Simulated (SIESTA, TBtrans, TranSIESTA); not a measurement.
**Transport through 11 atomic layers of AlAs(001), As-terminated, between Al(100) leads (relaxed at zero bias, lead layers held)**

A study of how the conductance of 11 atomic layers of AlAs(001), As-terminated, between Al(100) leads (relaxed at zero bias, lead layers held) changes with the level of theory. The current runs along the third cell vector; the first and last atoms are layers of the leads.

Main program and level: SIESTA 5.4.2, TranSIESTA 5.4.2 and TBtrans 5.4.2; PBE, numerical atomic orbitals (DZP), PseudoDojo norm-conserving files converted to PSML; other levels are named step by step, in the first sound run; inputs show where later runs differ.

## (1) Starting point

The cell holds 37 atoms: 31 Al and 6 As. Cell: a = 4.040 Å, b = 4.040 Å, c = 41.480 Å, α = 90.0°, β = 90.0°, γ = 90.0°. Regions: left electrode layer, 8 atoms (8 Al); scattering region, 21 atoms (15 Al and 6 As); right electrode layer, 8 atoms (8 Al). The structure's axis is c.

## (2) Relaxation with the leads held

The cell was put together by a script, and a conductance hangs on how the channel binds, so the channel relaxes first, in a cell of fixed length. The input lists the atoms that are held; the electrode layers are among them, since they must match the electrode run.

Input file RELAX.fdf:

```
SystemLabel RELAX
NumberOfAtoms 37
NumberOfSpecies 2
%block ChemicalSpeciesLabel
  1 13 Al
  2 33 As
%endblock ChemicalSpeciesLabel
LatticeConstant 1.0 Ang
%block LatticeVectors
  4.040000 0.000000 0.000000
  0.000000 4.040000 0.000000
  0.000000 0.000000 41.479798
%endblock LatticeVectors
AtomicCoordinatesFormat Ang
%block AtomicCoordinatesAndAtomicSpecies
  0.000000 0.000000 1.010000 1
  2.020000 2.020000 1.010000 1
  2.020000 0.000000 3.030000 1
  0.000000 2.020000 3.030000 1
  0.000000 0.000000 5.050000 1
  2.020000 2.020000 5.050000 1
  2.020000 0.000000 7.070000 1
  0.000000 2.020000 7.070000 1
  0.000000 0.000000 9.090000 1
  2.020000 2.020000 9.090000 1
  2.020000 0.000000 11.110000 1
  0.000000 2.020000 11.110000 1
  0.000000 0.000000 12.548749 2
  2.020000 0.000000 13.984979 1
  2.020000 2.020000 15.421209 2
  0.000000 2.020000 16.857439 1
  0.000000 0.000000 18.293669 2
  2.020000 0.000000 19.729899 1
  2.020000 2.020000 21.166129 2
  0.000000 2.020000 22.602359 1
  0.000000 0.000000 24.038588 2
  2.020000 0.000000 25.474818 1
  2.020000 2.020000 26.911048 2
  2.020000 0.000000 28.349798 1
  0.000000 2.020000 28.349798 1
  0.000000 0.000000 30.369798 1
  2.020000 2.020000 30.369798 1
  2.020000 0.000000 32.389798 1
  0.000000 2.020000 32.389798 1
  0.000000 0.000000 34.409798 1
  2.020000 2.020000 34.409798 1
  2.020000 0.000000 36.429798 1
  0.000000 2.020000 36.429798 1
  0.000000 0.000000 38.449798 1
  2.020000 2.020000 38.449798 1
  2.020000 0.000000 40.469798 1
  0.000000 2.020000 40.469798 1
%endblock AtomicCoordinatesAndAtomicSpecies
XC.Functional GGA
XC.Authors PBE
PAO.BasisSize DZP
PAO.EnergyShift 0.01 Ry
PAO.SplitNorm 0.15
Mesh.Cutoff 250 Ry
ElectronicTemperature 800 K
Spin non-polarized
MaxSCFIterations 70
SCF.MustConverge true
SCF.DM.Tolerance 0.001
SCF.H.Tolerance 0.01 eV
SCF.Mixer.Method Pulay
SCF.Mixer.Weight 0.05
SCF.Mixer.History 10
WriteMullikenPop 1
%block kgrid.MonkhorstPack
  4 0 0 0.0
  0 4 0 0.0
  0 0 1 0.0
%endblock kgrid.MonkhorstPack
Diag.ParallelOverK true
MD.TypeOfRun Broyden
MD.Steps 16
MD.MaxForceTol 0.08 eV/Ang
MD.MaxDispl 0.15 Ang
Geometry.Must.Converge false
WriteForces true
WriteMDXmol true
%block Geometry.Constraints
  atom [1 -- 8]
  atom [30 -- 37]
%endblock Geometry.Constraints
```

Launch:

```console
$ OMP_NUM_THREADS=1 mpirun -n 4 siesta RELAX.fdf > relax.out
```

What it wrote:

```text
[set-up: chosen lines alone; mixer, timer, moment and ruler lines and repeats of a warning are left out throughout]
                           *  WELCOME TO SIESTA  *
reinit: Reading from file RELAX.fdf
reinit: System Label: RELAX
Semicore shell(s) with 10 electrons included in the valence for As
%block PAO.Basis                 # Define Basis set
# WARNING: This information might be incomplete!
Al                    2                    # Species label, number of l-shells
 n=3   0   2                         # n, l, Nzeta
   6.130      4.449
   1.000      1.000
 n=3   1   2 P   1                   # n, l, Nzeta, Polarization, NzetaPol
   7.969      5.883
   1.000      1.000
As                    4                    # Species label, number of l-shells
 n=4   0   2                         # n, l, Nzeta
   4.878      3.442
   1.000      1.000
 n=4   1   2                         # n, l, Nzeta
   6.330      4.543
   1.000      1.000
 n=3   2   1                         # n, l, Nzeta
   2.547
   1.000
 n=4   2   1                         # n, l, Nzeta
   6.330
   1.000
%endblock PAO.Basis
siesta: System type = bulk
initatomlists: Number of atoms, orbitals, and projectors:     37   511   666
redata: Spin configuration                          = none
redata: Mesh Cutoff                                 =   250.0000 Ry
redata: Max. number of SCF Iter                     =       70
Total number of electrons:   183.000000
siesta: k-grid: Number of k-points = 11
  [ 1 -- 8 ]
  [ 30 -- 37 ]
                        Begin Broyden opt. move =      0
Attempting to read DM from file... Failed...
InitMesh: MESH = 40 x 40 x 400 = 640000
InitMesh: Mesh cutoff (required, used) =   250.000   257.009 Ry
[...]
iscf     Eharris(eV)        E_KS(eV)     FreeEng(eV)     dDmax    Ef(eV) dHmax(eV)
   scf:    1   -19023.976199   -19211.129264   -19211.306901  1.656143 -4.527175 47.252920
   scf:    2   -15247.462580   -18078.332909   -18078.580910  0.371805 -3.880253253.314358
   scf:    3   -19077.362021   -19257.159846   -19257.337736  0.330855 -4.359366 19.663259
   scf:    4   -19266.755973   -19263.248806   -19263.434167  0.015405 -4.289271  7.461131
   scf:    5   -19264.937745   -19264.445665   -19264.637347  0.013416 -4.226315  2.602045
   scf:    6   -19264.087861   -19264.395829   -19264.588788  0.002860 -4.218569  3.783350
   scf:    7   -19264.574478   -19264.566820   -19264.759959  0.002664 -4.218719  1.492322
   scf:    8   -19264.620335   -19264.614649   -19264.810224  0.006077 -4.203996  0.660764
   scf:    9   -19264.616707   -19264.624378   -19264.820843  0.008915 -4.211513  1.034602
   scf:   10   -19264.651667   -19264.642887   -19264.839091  0.001990 -4.215139  0.303699
   scf:   11   -19264.095022   -19264.473331   -19264.667824  0.010820 -4.230106  3.130699
   scf:   12   -19264.645386   -19264.651194   -19264.846967  0.004274 -4.219327  0.132389
[... 129 or more further cycles, with the geometry moves between them ...]
   scf:    7   -19266.691230   -19264.657811   -19264.838147  0.020926 -4.363539  8.202530
   scf:    8   -19251.606826   -19262.533020   -19262.724837  0.073458 -4.266915 12.994789
   scf:    9   -19266.679128   -19264.961641   -19265.149976  0.026317 -4.272602  7.201872
   scf:   10   -19266.224148   -19265.973888   -19266.158602  0.021547 -4.294145  0.957918
   scf:   11   -19264.835315   -19265.658736   -19265.840903  0.017561 -4.309973  4.073482
   scf:   12   -19266.094043   -19265.979955   -19266.163496  0.009572 -4.297574  0.850959
   scf:   13   -19265.997813   -19265.994889   -19266.178826  0.002977 -4.295241  0.098364
   scf:   14   -19265.994927   -19265.995116   -19266.179135  0.000889 -4.295959  0.061463
   scf:   15   -19265.995109   -19265.995120   -19266.179176  0.000459 -4.295936  0.044107
   scf:   16   -19265.995170   -19265.995157   -19266.179197  0.000108 -4.296288  0.011788
   scf:   17   -19265.995094   -19265.995131   -19266.179198  0.000238 -4.296263  0.018188
   scf:   18   -19265.995156   -19265.995146   -19266.179203  0.000068 -4.296391  0.003189
SCF Convergence by DM+H criterion
max |DM_out - DM_in|         :     0.0000675396
max |H_out - H_in|      (eV) :     0.0031886987
SCF cycle converged after 18 iterations
[...]
siesta: E_KS(eV) =           -19265.9951
[...]
Max    0.057949    constrained
[...]
outcoor: Relaxed atomic coordinates (Ang):
[...]
siesta: Final energy (eV):
siesta:  Band Struct. =   -3527.355810
siesta:       Kinetic =   13185.235648
siesta:       Hartree =   29049.078338
siesta:         Edftu =       0.000000
siesta:       Eso     =       0.000000
siesta:    Ext. field =       0.000000
siesta:         Exch. =   -4469.739821
siesta:         Corr. =    -330.198755
siesta:     Bulk bias =       0.000000
siesta:   Exch.-corr. =   -4799.938577
siesta:  Ion-electron =  -71267.460251
siesta:       Ion-ion =   14567.089696
siesta:       Ekinion =       0.000000
siesta: D3 dispersion =       0.000000
siesta:         Total =  -19265.995146
siesta:         Fermi =      -4.296391
[...]
WARNING: BASIS_ENTHALPY and BASIS_HARRIS_ENTHALPY files are deprecated. They will be removed in future releases.
[...]
Job completed
Job completed
```

Elapsed: 32 min, on 4 MPI ranks of Arm Neoverse N1, shared host; peak memory 1.8 GiB.

Relaxation path:

```
step  energy less that of the first step (eV)
   1                                   0.0000
   2                                  -0.4550
   3                                  -1.0060
   4                                  -1.1216
   5                                  -1.1749
   6                                  -1.2565
   7                                  -1.2719
   8                                  -1.3261
   9                                  -1.3211
```

The atoms that moved most (Å):

```
atom     dx     dy      dz  length
Al24  0.000  0.000   0.366   0.366
Al11  0.000  0.000  -0.360   0.360
Al27  0.000  0.000   0.194   0.194
Al25  0.000  0.000   0.170   0.170
 Al9  0.000  0.000  -0.170   0.170
Al14  0.000  0.000   0.167   0.167
Al22  0.000  0.000  -0.165   0.165
Al12  0.000  0.000  -0.165   0.165
```

Final coordinates:

```xyz
37
Lattice="4.0400 0.0000 0.0000 0.0000 4.0400 0.0000 0.0000 0.0000 41.4798" Properties=species:S:1:pos:R:3 pbc="T T T"
Al    0.0000    0.0000    1.0100
Al    2.0200    2.0200    1.0100
Al    2.0200    0.0000    3.0300
Al    0.0000    2.0200    3.0300
Al    0.0000    0.0000    5.0500
Al    2.0200    2.0200    5.0500
Al    2.0200    0.0000    7.0700
Al    0.0000    2.0200    7.0700
Al    0.0000    0.0000    8.9205
Al    2.0200    2.0200    9.0060
Al    2.0200    0.0000   10.7500
Al    0.0000    2.0200   10.9453
As    0.0000    0.0000   12.6841
Al    2.0200    0.0000   14.1518
As    2.0200    2.0200   15.5481
Al    0.0000    2.0200   16.9487
As    0.0000    0.0000   18.3396
Al    2.0200    0.0000   19.7299
As    2.0200    2.0200   21.1210
Al    0.0000    2.0200   22.5114
As    0.0000    0.0000   23.9126
Al    2.0200    0.0000   25.3099
As    2.0200    2.0200   26.7798
Al    2.0200    0.0000   28.7160
Al    0.0000    2.0200   28.5196
Al    0.0000    0.0000   30.4717
Al    2.0200    2.0200   30.5636
Al    2.0200    0.0000   32.4428
Al    0.0000    2.0200   32.4575
Al    0.0000    0.0000   34.4098
Al    2.0200    2.0200   34.4098
Al    2.0200    0.0000   36.4298
Al    0.0000    2.0200   36.4298
Al    0.0000    0.0000   38.4498
Al    2.0200    2.0200   38.4498
Al    2.0200    0.0000   40.4698
Al    0.0000    2.0200   40.4698
```

This step gave:

| Quantity | Value |
| --- | --- |
| free energy | -19266.1792 eV |
| Fermi energy | -4.296 eV |
| orbitals | 511 |
| largest force component on a free atom | 0.05795 eV/Å |
| geometry steps | 10 |

The path lists 9 of the run's 10 geometries; the energy of the last one is missing from the table. From the first geometry to the last the energy changes by -1.34 eV.

## (3) The electrode

This step: PBE, numerical atomic orbitals (DZP), PseudoDojo norm-conserving files converted to PSML; periodic bulk run (SIESTA 5.4.2).

System of this step: principal layer of the lead. The structure is cubic, space group Fm-3m (No. 225). The conventional cell has a = 4.040 Å, b = 4.040 Å, c = 4.040 Å, α = 90.00°, β = 90.00°, γ = 90.00°. Al has 12 Al at 2.86 Å nearest.

First the electrode alone: a periodic run of one principal layer, saved for the self-energies. Its Fermi level is the reference for all that follows.

Input file ELEC.fdf:

```
SystemLabel ELEC
NumberOfAtoms 8
NumberOfSpecies 2
%block ChemicalSpeciesLabel
  1 13 Al
  2 33 As
%endblock ChemicalSpeciesLabel
LatticeConstant 1.0 Ang
%block LatticeVectors
  4.040000 0.000000 0.000000
  0.000000 4.040000 0.000000
  0.000000 0.000000 8.080000
%endblock LatticeVectors
AtomicCoordinatesFormat Ang
%block AtomicCoordinatesAndAtomicSpecies
  0.000000 0.000000 1.010000 1
  2.020000 2.020000 1.010000 1
  2.020000 0.000000 3.030000 1
  0.000000 2.020000 3.030000 1
  0.000000 0.000000 5.050000 1
  2.020000 2.020000 5.050000 1
  2.020000 0.000000 7.070000 1
  0.000000 2.020000 7.070000 1
%endblock AtomicCoordinatesAndAtomicSpecies
XC.Functional GGA
XC.Authors PBE
PAO.BasisSize DZP
PAO.EnergyShift 0.01 Ry
PAO.SplitNorm 0.15
Mesh.Cutoff 250 Ry
ElectronicTemperature 300 K
Spin non-polarized
MaxSCFIterations 200
SCF.MustConverge true
SCF.DM.Tolerance 0.0001
SCF.H.Tolerance 0.001 eV
SCF.Mixer.Method Pulay
SCF.Mixer.Weight 0.05
SCF.Mixer.History 10
WriteMullikenPop 1
%block kgrid.MonkhorstPack
  6 0 0 0.0
  0 6 0 0.0
  0 0 12 0.0
%endblock kgrid.MonkhorstPack
Diag.ParallelOverK true
TS.HS.Save true
TS.DE.Save true
```

Launch:

```console
$ OMP_NUM_THREADS=1 mpirun -n 4 siesta ELEC.fdf > dzp.lead.out
```

What it wrote:

```text
[set-up: chosen lines alone; mixer, timer, moment and ruler lines and repeats of a warning are left out throughout]
                           *  WELCOME TO SIESTA  *
reinit: Reading from file ELEC.fdf
reinit: System Label: ELEC
Semicore shell(s) with 10 electrons included in the valence for As
%block PAO.Basis                 # Define Basis set
# WARNING: This information might be incomplete!
Al                    2                    # Species label, number of l-shells
 n=3   0   2                         # n, l, Nzeta
   6.130      4.449
   1.000      1.000
 n=3   1   2 P   1                   # n, l, Nzeta, Polarization, NzetaPol
   7.969      5.883
   1.000      1.000
As                    4                    # Species label, number of l-shells
 n=4   0   2                         # n, l, Nzeta
   4.878      3.442
   1.000      1.000
 n=4   1   2                         # n, l, Nzeta
   6.330      4.543
   1.000      1.000
 n=3   2   1                         # n, l, Nzeta
   2.547
   1.000
 n=4   2   1                         # n, l, Nzeta
   6.330
   1.000
%endblock PAO.Basis
siesta: System type = bulk
initatomlists: Number of atoms, orbitals, and projectors:      8   104   144
redata: Spin configuration                          = none
redata: Mesh Cutoff                                 =   250.0000 Ry
redata: Max. number of SCF Iter                     =      200
Total number of electrons:    24.000000
siesta: k-grid: Number of k-points = 240
Attempting to read DM from file... Failed...
InitMesh: MESH = 40 x 40 x 80 = 128000
InitMesh: Mesh cutoff (required, used) =   250.000   270.931 Ry
[...]
iscf     Eharris(eV)        E_KS(eV)     FreeEng(eV)     dDmax    Ef(eV) dHmax(eV)
   scf:    1     -481.147453     -503.927967     -503.934784  1.649032 -4.636095  0.067310
   scf:    2     -503.929776     -503.928872     -503.935675  0.001825 -4.638046  0.063763
   scf:    3     -503.944680     -503.936961     -503.943513  0.031350 -4.674438  0.000718
   scf:    4     -503.936961     -503.936961     -503.943513  0.000088 -4.674454  0.000393
SCF Convergence by DM+H criterion
max |DM_out - DM_in|         :     0.0000877021
max |H_out - H_in|      (eV) :     0.0003925627
SCF cycle converged after 4 iterations
[...]
siesta: E_KS(eV) =             -503.9370
[...]
Max    0.000000    constrained
[...]
siesta: Final energy (eV):
siesta:  Band Struct. =    -218.886643
siesta:       Kinetic =     184.733382
siesta:       Hartree =       0.758934
siesta:         Edftu =       0.000000
siesta:       Eso     =       0.000000
siesta:    Ext. field =       0.000000
siesta:         Exch. =    -201.165648
siesta:         Corr. =     -34.619771
siesta:     Bulk bias =       0.000000
siesta:   Exch.-corr. =    -235.785420
siesta:  Ion-electron =    -168.999287
siesta:       Ion-ion =    -284.644571
siesta:       Ekinion =       0.000000
siesta: D3 dispersion =       0.000000
siesta:         Total =    -503.936961
siesta:         Fermi =      -4.674454
[...]
WARNING: BASIS_ENTHALPY and BASIS_HARRIS_ENTHALPY files are deprecated. They will be removed in future releases.
[...]
Mulliken Atomic Populations:
Atom #   charge [q] valence [e]  Species
     1     0.000000    3.000000  Al
     2     0.000000    3.000000  Al
     3     0.000000    3.000000  Al
     4    -0.000000    3.000000  Al
     5     0.000000    3.000000  Al
     6    -0.000000    3.000000  Al
     7    -0.000000    3.000000  Al
     8    -0.000000    3.000000  Al
--------------------
 Total     0.000000
[...]
Job completed
Job completed
```

Run time: 26 s. Hardware: 4 MPI ranks; peak memory 0.86 GiB.

This step gave:

```yaml
free_energy: -503.9435 eV
fermi_energy: -4.674 eV
orbitals: 104
largest_coupling_past_the_next_principal_layer: 0 eV
```

SIESTA lists orbital radii in bohr. The longest on the lead's atoms, 7.97 bohr, is 4.22 Å, so two such orbitals overlap up to 8.43 Å; the nearest atoms of layers two apart are 10.30 Å apart. The projectors of the pseudopotentials let the Hamiltonian reach a little farther than the overlap.

The open system couples each principal layer to its neighbours alone. The stored Hamiltonian has no element past the next layer.

(Continued in part 2 of 3.)

[Logs are printed without paths, hosts, clocks, repeated set-up lines and the standing remarks that a program may print on its own settings, such as how far it seeks lower states.]

[Hosts, paths, dates, database ids (printed as entryN), source tags and the programs' standing remarks are cut or masked in the printed files.]

[The hand estimate by Mott's formula is printed only where it lies within 25 % of the full integral.]
